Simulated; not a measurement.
# CuI (Marshite, F-43m) at temperature and pressure

Wanted: expansion, heat capacity and stiffness of CuI (Marshite) along isobars.

Method: DFT RPBE, scalar-relativistic, plane waves, PAW.

The database entry behind the starting cell differs from later determinations by our own check (about 0.15 % long (mineral sample)), so it need not match the best structure at ambient conditions.

## Step 1: The structure

Symmetry: F-43m, No. 216, cubic system. The conventional cell has a = 6.063 Å, b = 6.063 Å, c = 6.063 Å, α = 90.00°, β = 90.00°, γ = 90.00°. Nearest to Cu lie 4 I at 2.63 Å. I has 4 Cu at 2.63 Å nearest. Farther neighbours and most contacts between anions are not listed.

As a file:

```cif
data_structure
_symmetry_space_group_name_H-M 'F-43m'
_symmetry_Int_Tables_number 216
_cell_length_a 6.0630
_cell_length_b 6.0630
_cell_length_c 6.0630
_cell_angle_alpha 90.000
_cell_angle_beta 90.000
_cell_angle_gamma 90.000
_cell_volume 222.88
loop_
_atom_site_label
_atom_site_type_symbol
_atom_site_symmetry_multiplicity
_atom_site_Wyckoff_symbol
_atom_site_fract_x
_atom_site_fract_y
_atom_site_fract_z
_atom_site_occupancy
Cu1 Cu 4 d 0.25000 0.25000 0.75000 1
I1 I 4 a 0.00000 0.00000 0.00000 1
```

## Step 2: Probe on a coarse mesh

Before spending time, one coarse run tells the gap and the pressure of the starting cell.

Input file input.yaml:

```yaml
crystal:
  lattice:
    - [0.0, 3.0315, 3.0315]
    - [3.0315, 0.0, 3.0315]
    - [3.0315, 3.0315, 0.0]
  atoms:
    - { symbol: Cu, position: [0.25, 0.25, 0.25], spin: 1.0 }
    - { symbol: I, position: [0.0, 0.0, 0.0] }
kpoints:
  mp_grid: { grid: [6, 6, 6] }
hamiltonian:
  xc: rpbe
scf:
  occupations: { method: gaussian, width: 0.1 }
  lower_state_search: "off"
output:
  forces: true
  stress: true
  eigenvalues: true
  populations: true
magnetization:
  spin_polarized: true
```

On the command line:

```bash
$ dft run input.yaml --threads 4 --pin off --max-ram 8192MiB --backend cpu --events-out ev --progress --plain --runs-dir out
```

Numbers of over 12 decimals in the logs are rounded to 6 here.

The program printed:

```text
Engine: dft, x86_64-unknown-linux-gnu
Pseudopotentials: kind: paw
Pseudopotential: Cu, paw, valence charge 19, recommended cutoff 420 eV (normal), Cu.paw
Pseudopotential: I, paw, valence charge 17, recommended cutoff 420 eV (normal), I.paw
Functional definition: RPBE
  parameter kappa = 0.804
  parameter beta = 0.066725
  exchange = rpbe_x(kappa = kappa, mu = beta*pi^2/3)
  correlation = pbe_c(beta = beta)
Crystal: 2 atoms, lattice volume = 55.719 Å³
Basis set: ecut = 420 eV, 1067 PW (Γ), exchange–correlation on 60×60×60 points (8 copies of the dense FFT grid, shifted against one another)
Bands: 23, of which v1, the nominal top of the filled ones, is band 18 counted from 1 (17 counted from 0)
Symmetry: 24 space group operations
Space group: F-43m (ITA 216), of the structure as read, at distance tolerance 3.8e-5 Å
Magnetic group: BNS 216.74 (UNI 1576), of the structure as read, at distance tolerance 3.8e-5 Å
k-points: 16 of 216 (time reversal used)
Non-local potential: Cu, projectors of the file, l = 0: 3, l = 1: 2, l = 2: 3, l = 3: 1
Non-local potential: I, projectors of the file, l = 0: 2, l = 1: 2, l = 2: 2, l = 3: 2
PAW form: soft (Blöchl's): semilocal exchange-correlation on the pseudo side does not see the compensation charge
PAW frozen core: Cu, regenerated for the run's functional, and the local potential with it (the file was generated under x = pbe(κ = 0.804, μ = 0.219515), c = pbe(β = 0.066725))
PAW frozen core: I, regenerated for the run's functional, and the local potential with it (the file was generated under x = pbe(κ = 0.804, μ = 0.219515), c = pbe(β = 0.066725))
PAW one-centre angular grid: Cu, 590 points (default); XC on 64 Gauss nodes
PAW one-centre angular grid: I, 590 points (default); XC on 64 Gauss nodes
Initial density: superposition of atomic densities (chi_scale 0.1, normalization cell, long waves kept (reshape's long-wave potential 0.00 eV rms))
Starting moments: Σ|m| = 1 μB on 1 of 2 sites
Initial wavefunctions: pseudopotential atomic-orbital guess
Functional: x = rpbe, c = pbe(β = 0.066725)
SCF iter   1: F=—  HF=-14153.451395 eV  |F-HF|=—  |Δ(HF+E_count)|=         —  Δρ=1.00e-1 (↑2.95e-2 ↓1.00e-1)  dr2=3.54e0  dr2_m=1.97e0  M=0.000 μB ∫|m|=0.107 μB  β_m=0.30  ethr=3.10e-3  ⟨swp⟩=5.9  Hψ=3345  notcnv=0
preconditioner: auto → none  [insulator: Δε(μ)=1.496 eV  Ē_g=10.879 eV  σ=0.100 eV  W_gap=1.00  n_scr=14 (ndim 8)  ℏωp=21.1 eV  f_vac=0.154  D(μ)=0.00/eV (n_scr^D=0)  ε∞_Penn≈4.8]
SCF iter   2: F=—  HF=-14152.672432 eV  |F-HF|=—  |Δ(HF+E_count)|=   7.79e-1  Δρ=6.02e-2 (↑6.02e-2 ↓2.70e-2)  dr2=4.28e-1  dr2_m=9.22e-1  M=0.000 μB ∫|m|=0.132 μB  β_m=0.30  ethr=3.10e-3  ⟨swp⟩=3.0  Hψ=1790  notcnv=0  defer=32
SCF iter   3: F=—  HF=-14152.614176 eV  |F-HF|=—  |Δ(HF+E_count)|=   5.83e-2  Δρ=3.59e-2 (↑2.82e-2 ↓3.59e-2)  dr2=9.51e-2  dr2_m=5.14e-1  M=0.000 μB ∫|m|=0.086 μB  β_m=0.30  ethr=1.19e-3  ⟨swp⟩=2.1  Hψ=1355  notcnv=0  defer=30
SCF iter   4: F=—  HF=-14152.639138 eV  |F-HF|=—  |Δ(HF+E_count)|=   2.50e-2  Δρ=2.60e-2 (↑2.60e-2 ↓2.00e-2)  dr2=1.68e-2  dr2_m=2.67e-1  M=0.000 μB ∫|m|=0.071 μB  β_m=0.30  ethr=2.64e-4  ⟨swp⟩=2.2  Hψ=1181  notcnv=0  defer=30
SCF iter   5: F=—  HF=-14152.667544 eV  |F-HF|=—  |Δ(HF+E_count)|=   2.84e-2  Δρ=1.74e-2 (↑1.61e-2 ↓1.74e-2)  dr2=7.22e-4  dr2_m=1.44e-1  M=0.000 μB ∫|m|=0.054 μB  β_m=0.30  ethr=4.67e-5  ⟨swp⟩=2.0  Hψ=1489  notcnv=0  defer=30
SCF iter   6: F=—  HF=-14152.675852 eV  |F-HF|=—  |Δ(HF+E_count)|=   8.31e-3  Δρ=1.36e-2 (↑1.36e-2 ↓1.10e-2)  dr2=2.66e-3  dr2_m=7.70e-2  M=0.000 μB ∫|m|=0.042 μB  β_m=0.30  ethr=2.01e-6  ⟨swp⟩=2.5  Hψ=1330  notcnv=0  defer=30
SCF iter   7: F=—  HF=-14152.679687 eV  |F-HF|=—  |Δ(HF+E_count)|=   3.84e-3  Δρ=9.26e-3 (↑9.26e-3 ↓8.83e-3)  dr2=7.09e-5  dr2_m=4.18e-2  M=0.000 μB ∫|m|=0.032 μB  β_m=0.30  ethr=2.01e-6  ⟨swp⟩=1.7  Hψ=841  notcnv=0  defer=30
Mixer restart at iter 7: flushing history
spin-set hold released at iteration 7 (site moments contracting): the magnetisation degrees of freedom join the quasi-Newton model from the next iteration; the mixer history was flushed
SCF iter   8: F=—  HF=-14152.681929 eV  |F-HF|=—  |Δ(HF+E_count)|=   2.24e-3  Δρ=6.69e-3 (↑6.69e-3 ↓6.64e-3)  dr2=7.11e-6  dr2_m=2.27e-2  M=0.000 μB ∫|m|=0.025 μB  β_m=0.65  ethr=1.97e-7  ⟨swp⟩=2.2  Hψ=1141  notcnv=0  defer=30
SCF iter   9: F=—  HF=-14152.685134 eV  |F-HF|=—  |Δ(HF+E_count)|=   3.21e-3  Δρ=1.29e-3 (↑1.29e-3 ↓1.09e-3)  dr2=2.04e-3  dr2_m=8.53e-6  M=0.000 μB ∫|m|=0.004 μB  β_m=0.44  ethr=1.97e-8  ⟨swp⟩=3.4  Hψ=1687  notcnv=0  defer=30
SCF iter  10: F=—  HF=-14152.684641 eV  |F-HF|=—  |Δ(HF+E_count)|=   4.93e-4  Δρ=1.74e-4 (↑1.15e-4 ↓1.74e-4)  dr2=1.22e-5  dr2_m=6.56e-6  M=0.000 μB ∫|m|=0.004 μB  β_m=0.63  ethr=1.97e-8  ⟨swp⟩=3.6  Hψ=1676  notcnv=0  defer=30
SCF iter  11: F=—  HF=-14152.684672 eV  |F-HF|=—  |Δ(HF+E_count)|=   3.12e-5  Δρ=8.38e-5 (↑5.15e-5 ↓8.38e-5)  dr2=1.00e-6  dr2_m=2.09e-6  M=0.000 μB ∫|m|=0.002 μB  β_m=0.81  ethr=1.97e-8  ⟨swp⟩=2.0  Hψ=1094  notcnv=0  defer=30
iter 12 did not close the SCF: its close was put off for a magnetic moment that had not settled (scf_convergence_deferred on its scf_iter line)
SCF iter  12: F=-14152.684679 eV  HF=-14152.684679 eV  |F-HF|=3.85e-8  |Δ(HF+E_count)|=   6.62e-6  Δρ=1.38e-5 (↑1.38e-5 ↓1.04e-5)  dr2=6.70e-8  dr2_m=6.06e-8  M=0.000 μB ∫|m|=0.000 μB  β_m=0.89  ethr=2.78e-10  ⟨swp⟩=10.0  Hψ=4540  notcnv=0
iter 13 did not close the SCF: its close was put off for a magnetic moment that had not settled (scf_convergence_deferred on its scf_iter line)
SCF iter  13: F=-14152.684679 eV  HF=-14152.684679 eV  |F-HF|=9.50e-9  |Δ(HF+E_count)|=   1.41e-7  Δρ=5.17e-6 (↑5.17e-6 ↓2.96e-6)  dr2=1.95e-8  dr2_m=6.60e-9  M=0.000 μB ∫|m|=0.000 μB  β_m=0.80  ethr=1.86e-10  ⟨swp⟩=3.2  Hψ=2802  notcnv=0
iter 14 did not close the SCF: its close was put off for a magnetic moment that had not settled (scf_convergence_deferred on its scf_iter line)
SCF iter  14: F=-14152.684679 eV  HF=-14152.684679 eV  |F-HF|=3.46e-10  |Δ(HF+E_count)|=   4.70e-9  Δρ=1.88e-6 (↑6.00e-7 ↓1.88e-6)  dr2=1.07e-9  dr2_m=5.68e-10  M=0.000 μB ∫|m|=0.000 μB  β_m=0.83  ethr=5.42e-11  ⟨swp⟩=2.3  Hψ=2424  notcnv=0
SCF iter  15: F=-14152.684679 eV  HF=-14152.684679 eV  |F-HF|=1.46e-11  |Δ(HF+E_count)|=   1.11e-9  Δρ=1.37e-7 (↑1.26e-7 ↓1.37e-7)  dr2=1.25e-12  dr2_m=8.53e-12  M=0.000 μB ∫|m|=0.000 μB  ethr=2.97e-12  ⟨swp⟩=1.1  Hψ=2132  notcnv=0
WARN: the starting moments were not kept: the SCF closed with an absolute magnetisation of 4.1e-6 μB, where they sum to 1 μB in size (1 site). That is at most 0.1 of that sum. Measured as dr2_m measures the in/out step, that magnetisation stands 3.2e-12 eV from none, at or under the dr2_threshold of 1.0e-7 eV: it is no larger than a step whose dr2_m would equal this threshold. The system may hold no moment; this SCF  [...]
SCF 1 converged in 15 iterations: F = -14152.684679 eV  dr2 = 1.25e-12
  greatest PAW one-centre occupation: 1.000 electrons in one spin orbital (limit 2), on the Cu atom at site 0 (counted from 0), in its partial waves of l = 0
SCF converged after 15 iterations
Magnetization: 0.0000 μB (18.0000 up, 18.0000 down)
Absolute magnetization: 0.0000 μB (∫|ρ↑−ρ↓|, with the PAW one-centre terms)
Spin contamination: 0.0000 ħ² per cell (⟨S²⟩ above its minimum at these occupations)
Per-site moments (μB) at R_I (Å): [(1.5536596597661869e-7, 1.082959), (5.759049413598371e-7, 1.082959)]
Free energy (F): -14152.684679 eV
Harris-Foulkes:  -14152.684679 eV  (|F-HF|=1.46e-11)
Internal energy: -14152.684679 eV  (E = F + TS)
E sigma→0 (E₀):  -14152.684679 eV
Fermi energy:    8.933411 eV
--- Per-component energies (eV) ---
  E_band       = -862.792100
  E_kinetic    = 489.261827
  E_local      = -7624.315249  (includes V_loc(G=0)·N_el)
  E_nonlocal   = 313.053277
  E_hartree    = 3546.317535
  E_xc         = -215.588982
  E_vxc        = -240.912113  (∫ρ·V_xc dr)
  E_paw        = -6507.178423  (= ΣΔE_a)
  E_vpaw       = -892.515101  (= ΣTr[D̂ρ^β])
  E_aug_tail   = 0.000305  (compensation charges beyond the density's cutoff)
  E_ewald      = -4154.131452
  E_core_change = -0.103515  (= ΣΔE_core)
  E_smearing   = -0.000000  (= −TS)
  E_closure    = -0.000000  (closes the sum)
  Σ components = -14152.684679   (vs F -14152.684679, Δ=0.00e0)
--- Forces (eV/Å), atoms counted from 1 ---
  atom   1  Cu    -0.00000000     0.00000000     0.00000000
  atom   2  I      0.00000000    -0.00000000     0.00000000
  max |Σ_I F_I| component: 1.85e-17 eV/Å
--- Stress (GPa, compression-positive) ---
        2.377949       0.000000       0.000000
        0.000000       2.377949       0.000000
       -0.000000       0.000000       2.377949
  P = ⅓ Tr σ = 2.3779 GPa (23.779 kbar)
--- Band table (eV; the first three rows and the last of 32) ---
  k-point 0 ↑: bands = [... 14 lower, 6.4794, 8.2995, 8.2995, 8.2995, 9.5587, 13.2000, 13.2000, 13.2000, ... 1 higher]
  k-point 1 ↑: bands = [... 14 lower, 6.4708, 7.4596, 8.1089, 8.1089, 10.4515, 13.2504, 13.5468, 13.5468, ... 1 higher]
  k-point 2 ↑: bands = [... 14 lower, 6.4821, 6.7762, 7.7664, 7.7664, 10.6196, 13.8129, 13.8129, 14.8477, ... 1 higher]
  k-point 15 ↓: bands = [... 14 lower, 6.4461, 6.5631, 6.7523, 7.0288, 12.2476, 12.2621, 15.4610, 15.5575, ... 1 higher]
--- Löwdin populations: 2 sites ---
  site symbol       q [e]    m [muB]
     0     Cu     18.5411    -0.0000
     1      I     17.2846     0.0000
  spilling = 0.004842 (of n_electrons = 36.000000)
```

Run time: 3.1 s. Hardware: 4 threads of Intel Xeon Platinum 8375C at 2.90GHz (Ice Lake), shared host; peak memory 0.42 GiB; 7.1 s of CPU time.

The column dr2 measures how far the density is from self-consistency, as an energy; F and HF (Harris–Foulkes) agree once it is small.

Numbers from this step:

```yaml
pressure: 2.378 GPa
gap_on_the_k_mesh: 1.259 eV
volume_per_atom: 27.86 Å³
gap_by_spin: 1.259, 1.259 eV
```

The start is under 2.4 GPa at this level and looks like an insulator or semiconductor on this mesh.

## Step 3: Finding the static equilibrium

Phonons are second derivatives about a minimum, so cell and atoms are relaxed first, inside the symmetry of the start.

Input file input.yaml:

```yaml
crystal:
  lattice:
    - [0.0, 3.0315, 3.0315]
    - [3.0315, 0.0, 3.0315]
    - [3.0315, 3.0315, 0.0]
  atoms:
    - { symbol: Cu, position: [0.25, 0.25, 0.25] }
    - { symbol: I, position: [0.0, 0.0, 0.0] }
kpoints:
  mp_grid: { grid: [8, 8, 8] }
hamiltonian:
  xc: rpbe
scf:
  occupations: { method: gaussian, width: 0.02 }
output:
  forces: true
  stress: true
  eigenvalues: true
relax:
  adjacent_minimum: "off"
  f_tol: 0.005
  max_steps: 80
  cell: { stress_tol: 0.05 }
```

The program printed:

```text
[...]
Crystal: 2 atoms, lattice volume = 55.719 Å³
Basis set: ecut = 420 eV, 1067 PW (Γ), exchange–correlation on 60×60×60 points (8 copies of the dense FFT grid, shifted against one another)
Bands: 22, of which v1, the nominal top of the filled ones, is band 18 counted from 1 (17 counted from 0)
Symmetry: 24 space group operations
[...]
k-points: 29 of 512 (time reversal used)
[...]
SCF iter   1: F=—  HF=-14152.688405 eV  |F-HF|=—  |Δ(HF+E_count)|=         —  Δρ=6.21e-3  dr2=1.20e-2  ethr=1.77e-3  ⟨swp⟩=6.5  Hψ=3190  notcnv=0
[...]
SCF iter   6: F=-14152.686661 eV  HF=-14152.686661 eV  |F-HF|=3.59e-8  |Δ(HF+E_count)|=   7.88e-8  Δρ=9.31e-6  dr2=3.19e-8  ethr=2.78e-10  ⟨swp⟩=6.5  Hψ=2957  notcnv=0
SCF 1 converged in 6 iterations: F = -14152.686661 eV  dr2 = 3.19e-8
[...]
relax step   1: F+E_penalty+E_count = -14152.68666055 eV  Δ(F+E_penalty+E_count) = +0.000e0 eV  max|allowed force component| = 5.089e-17 eV/Å  Δτ_max = 0.0000 Å  P = +2.360 GPa  Ω = 55.719 Å³  (6 SCF iters, dr2 threshold 1.00e-7 eV, accepted)
Crystal: 2 atoms, lattice volume = 58.881 Å³
Basis set: ecut = 420 eV, 1139 PW (Γ), exchange–correlation on 60×60×60 points (8 copies of the dense FFT grid, shifted against one another)
[...]
iter 1 solved again at ethr=1.18e-5 eV; its pass at ethr=3.10e-3 eV (dr2=4.26e-3 eV) is discarded
[...]
SCF iter   6: F=-14152.710883 eV  HF=-14152.710882 eV  |F-HF|=1.29e-7  |Δ(HF+E_count)|=   1.24e-6  Δρ=1.05e-5  dr2=5.80e-8  ethr=5.56e-10  ⟨swp⟩=7.4  Hψ=3154  notcnv=0
SCF 2 converged in 6 iterations: F = -14152.710883 eV  dr2 = 5.80e-8
relax step   2: F+E_penalty+E_count = -14152.71088253 eV  Δ(F+E_penalty+E_count) = -2.422e-2 eV  max|allowed force component| = 2.429e-17 eV/Å  Δτ_max = 0.0000 Å  P = +0.309 GPa  Ω = 58.881 Å³  energy of the carried Pulay correction = -9.702e-4 eV  (6 SCF iters, dr2 threshold 2.00e-7 eV, accepted)
Crystal: 2 atoms, lattice volume = 59.388 Å³
Basis set: ecut = 420 eV, 1211 PW (Γ), exchange–correlation on 60×60×60 points (8 copies of the dense FFT grid, shifted against one another)
[...]
SCF iter   5: F=-14152.711281 eV  HF=-14152.711281 eV  |F-HF|=3.44e-8  |Δ(HF+E_count)|=   1.69e-7  Δρ=4.33e-6  dr2=1.21e-8  ethr=5.56e-10  ⟨swp⟩=7.0  Hψ=3115  notcnv=0
SCF 3 converged in 5 iterations: F = -14152.711281 eV  dr2 = 1.21e-8
relax step   3: F+E_penalty+E_count = -14152.71128091 eV  Δ(F+E_penalty+E_count) = -3.984e-4 eV  max|allowed force component| = 2.776e-17 eV/Å  Δτ_max = 0.0000 Å  P = +0.040 GPa  Ω = 59.388 Å³  energy of the carried Pulay correction = -1.121e-3 eV  (5 SCF iters, dr2 threshold 2.00e-7 eV, accepted)
[...]
SCF iter   9: F=-14152.712195 eV  HF=-14152.712195 eV  |F-HF|=1.78e-10  |Δ(HF+E_count)|=   4.14e-9  Δρ=9.52e-8  dr2=3.33e-12  ethr=1.00e-12  ⟨swp⟩=6.1  Hψ=3791  notcnv=0
SCF 4 converged in 9 iterations: F = -14152.712195 eV  dr2 = 3.33e-12
relax step   4: F+E_penalty+E_count = -14152.71219529 eV  Δ(F+E_penalty+E_count) = -9.144e-4 eV  max|allowed force component| = 1.677e-17 eV/Å  Δτ_max = 0.0000 Å  P = +0.021 GPa  Ω = 59.388 Å³  stress off target by 2.11e-2 GPa  SCF on the basis re-selected at this cell (its energy is not comparable with the rows above)  (9 SCF iters)
basis re-selected at this cell: Δ(F+E_penalty+E_count) = -9.144e-4 eV, ΔP = -0.019 GPa vs the last step (what re-selecting the basis moved, of the pressure what is left beyond the Pulay correction that the steps carried, after the strain that the cell walked since its last selection, with what the two solves' SCF thresholds leave and, on support functions, any second-order correction that the steps lacked; it is no m [...]
SCF converged after 9 iterations
Free energy (F): -14152.712195 eV
[...]
Internal energy: -14152.712195 eV  (E = F + TS)
E sigma→0 (E₀):  -14152.712195 eV
Fermi energy:    7.964293 eV
[...]
--- Stress (GPa, compression-positive) ---
        0.021064      -0.000000      -0.000000
       -0.000000       0.021064       0.000000
        0.000000       0.000000       0.021064
  P = ⅓ Tr σ = 0.0211 GPa (0.211 kbar)
--- Band table (eV; the first three rows and the last of 29) ---
  k-point 0: bands = [... 14 lower, 5.8356, 7.4115, 7.4115, 7.4115, 8.5167, 12.3770, 12.3770, 12.3770]
  k-point 1: bands = [... 14 lower, 5.8306, 6.8873, 7.3145, 7.3145, 9.1592, 12.2830, 12.5756, 12.5756]
  k-point 2: bands = [... 14 lower, 5.8288, 6.3344, 7.0980, 7.0980, 9.6444, 12.8677, 12.8937, 12.8937]
  k-point 28: bands = [... 14 lower, 5.8172, 5.9103, 6.0543, 6.3607, 11.6846, 12.1873, 13.4297, 13.9473]
--- Relaxed structure (3 steps of the walk, 3 accepted, 1 SCFs on fresh bases) ---
  F+E_penalty+E_count = -14152.71219529 eV   max|allowed force component| = 1.677e-17 eV/Å   (the final SCF, on the basis selected at the relaxed cell)
  cell:  # Å, volume = 59.3876 Å³
    - [0, 3.096624, 3.096624]
    - [3.096624, 0, 3.096624]
    - [3.096624, 3.096624, 0]
  atoms:
    - { symbol: Cu, position: [0.25, 0.25, 0.25] }
    - { symbol: I, position: [0, 0, 0] }
```

Wall time 5.5 s (4 threads); peak memory 0.47 GiB.

The steps of the relaxation:

| step | energy less that of the first step (eV) | largest force component (eV/Å) | pressure (GPa) | volume (Å³) |
| --- | --- | --- | --- | --- |
| 1 | 0.0000 | 0.0000 | 2.36 | 55.72 |
| 2 | -0.0242 | 0.0000 | 0.31 | 58.88 |
| 3 | -0.0246 | 0.0000 | 0.04 | 59.39 |
| 4* | -0.0255 | 0.0000 | 0.02 | 59.39 |

Relaxation steps marked * repeat the geometry before them on a plane-wave basis chosen anew for their cell, so energy and pressure can jump there.

The run keeps the 24 symmetry operations that it works with, so distortions that break them were not tested.

| conventional cell, symmetrised | before | after | change |
| --- | --- | --- | --- |
| a (Å) | 6.063 | 6.193 | +2.1 % |
| b (Å) | 6.063 | 6.193 | +2.1 % |
| c (Å) | 6.063 | 6.193 | +2.1 % |
| volume (Å³/atom) | 27.86 | 29.69 | +6.6 % |

The relaxed structure:

```xyz
2
Lattice="0.0000 3.0966 3.0966 3.0966 0.0000 3.0966 3.0966 3.0966 0.0000" Properties=species:S:1:pos:R:3 pbc="T T T"
Cu    1.5483    1.5483    1.5483
I     0.0000    0.0000    0.0000
```

Numbers from this step:

```
pressure          : 0.02106 GPa
gap on the k-mesh : 1.105 eV
volume per atom   : 29.69 Å³
```

The relaxation ends with a pressure of 0.02 GPa.

(Part 1 of 4 ends here.)

[Logs are printed without paths, hosts, clocks, repeated set-up lines and the standing remarks that a program may print on its own settings, such as how far it seeks lower states.]

[Hosts, paths, dates, database ids (printed as entryN), source tags and the programs' standing remarks are cut or masked in the printed files.]

[A step with changed settings may run another functional than the one named; its input shows which.]
